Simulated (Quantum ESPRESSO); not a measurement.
Entries from a set of simulations; values are calculated unless marked as measured. Some values are withheld and marked by numbers in brackets.

```
! title: Bands by layer and vacuum level of the (110) face of bcc Mo (4-atom slab)
! method: DFT, PBEsol, plane waves, ultrasoft GBRV pseudopotentials, scalar-relativistic
! program: Quantum ESPRESSO 7.5
! settings of one run: cutoff 544.2 eV, 16×16×1 k-mesh, fd occupations, smearing width 0.05 eV, gbrv-pbesol-1.5, 36 bands, photon energies (21.2, 60, 1253.6, 1486.7, 8047.8) eV, gaussian fwhm 0.45 eV, lorentzian fwhm at zero 0.2 eV, sample temperature 300 K, light linear, analyser angle 10 deg from the beam (unpolarised) or the polarisation (linear), emission gaussian fwhm 0.2 eV, emission angle 60 deg from the normal, DOS method Gaussian
! work function: [1]
! Mo 4d centre of the filled part above −10 eV, from the plotted curve, layer 1: -2.28 eV
! Mo 4d centre of the filled part above −10 eV, from the plotted curve, layer 3: -3.00 eV
CELL_PARAMETERS angstrom
3.14700 0.00000 0.00000
1.57350 2.22527 0.00000
0.00000 0.00000 20.67580
ATOMIC_POSITIONS crystal
Mo 0.00000 0.00000 0.65546
Mo 0.50000 0.00000 0.55381
Mo 0.00000 0.00000 0.44619
Mo 0.50000 0.00000 0.34454
```

Fill in the bracketed values.

[1] work function (Mo): 4.70 eV. The Fermi level of the (110) face of bcc Mo (4-atom slab) lies 4.70 eV below the vacuum.

Wall times in the study that this comes from, which may hold more runs than are used here (PBEsol, Mo, 4 atoms, cutoff 544.2 eV), on shared hosts:

| program | run | k-mesh | hardware | wall time |
| --- | --- | --- | --- | --- |
| Quantum ESPRESSO's pw.x | relaxation of atoms | 14×14×1 | 4 MPI ranks of Intel Xeon at 2.50GHz (Skylake/Cascade Lake) | 13 min |
| Quantum ESPRESSO's pw.x | SCF | 16×16×1 | 4 MPI ranks of Intel Xeon at 2.50GHz (Skylake/Cascade Lake) | 3.3 min |
| Quantum ESPRESSO's pp.x and average.x | post-processing | 16×16×1 | 1 thread of Intel Xeon at 2.50GHz (Skylake/Cascade Lake) | 5 s |
| Quantum ESPRESSO's projwfc.x | projections | 16×16×1 | 4 MPI ranks of Intel Xeon at 2.50GHz (Skylake/Cascade Lake) | 6.5 s |
| Quantum ESPRESSO's pw.x | bands at fixed density | – | 4 MPI ranks of Intel Xeon at 2.50GHz (Skylake/Cascade Lake) | 56 s |

Each time is that of one step. Some steps read the files of earlier runs, which need not all be listed here.

[Logs are printed without paths, hosts, clocks, repeated set-up lines and the standing remarks that a program may print on its own settings, such as how far it seeks lower states.]

[Hosts, paths, dates, database ids (printed as entryN), source tags and the programs' standing remarks are cut or masked in the printed files.]

[Maps of the electrostatic potential energy from the unnamed code leave out the sawtooth potential of an applied field or a dipole correction, so their vacuum need not be flat; work functions include it.]
